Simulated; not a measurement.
# Calculated records

**How Pt(111) screens a field**

The cell holds 5 atoms: 5 Pt. Its edges and angles: a = 2.772 Å, b = 2.772 Å, c = 27.053 Å, α = 90.0°, β = 90.0°, γ = 60.0°. Vacuum lies along c.

```
Pt
1.0
     2.77186    0.00000    0.00000
     1.38593    2.40050    0.00000
     0.00000    0.00000   27.05285
Pt
5
Direct
  0.66667 0.66667 0.33268
  0.00000 0.00000 0.41634
  0.33333 0.33333 0.50000
  0.66667 0.66667 0.58366
  0.00000 0.00000 0.66732
```

- method: plane-wave DFT, LDA, built-in PAW (and 1 further level or step)
- program: unnamed code
- settings of one run: cutoff 420 eV, 24×24×1 k-mesh, Fermi-Dirac occupations, smearing width 0.1 eV, metal Pt, face 111, 5 layers
- cost: 10 runs, 97 s in all on 4 threads of Intel Xeon 6975P-C (Granite Rapids), shared host (the runs of this entry)
- notes: The program’s warnings: xc potential rough in thin density. The atoms are held at bulk positions with the tabulated experimental lattice constant.
- work function: 6.05 eV
- image plane, upper face: 1.53 Å
- induced electrons on the upper face over ε₀E: -1.00
- equivalent conductor thickness p/(ε₀AE): 12.1 Å
- inner field over outer field: -8.4e-4

The induced charge has its centre 1.53 Å outside the outermost atoms; this is the plane from which a capacitor's gap or an image potential counts. The equivalent conductor thickness exceeds the distance between the outer atoms by 3.07 Å, about the sum of the two image-plane distances.

[Logs are printed without paths, hosts, clocks, repeated set-up lines and the standing remarks that a program may print on its own settings, such as how far it seeks lower states.]

[Hosts, paths, dates, database ids (printed as entryN), source tags and the programs' standing remarks are cut or masked in the printed files.]

[Maps of the electrostatic potential energy from the program leave out the sawtooth potential of an applied field or a dipole correction, so their vacuum need not be flat; planar profiles and work functions include it.]
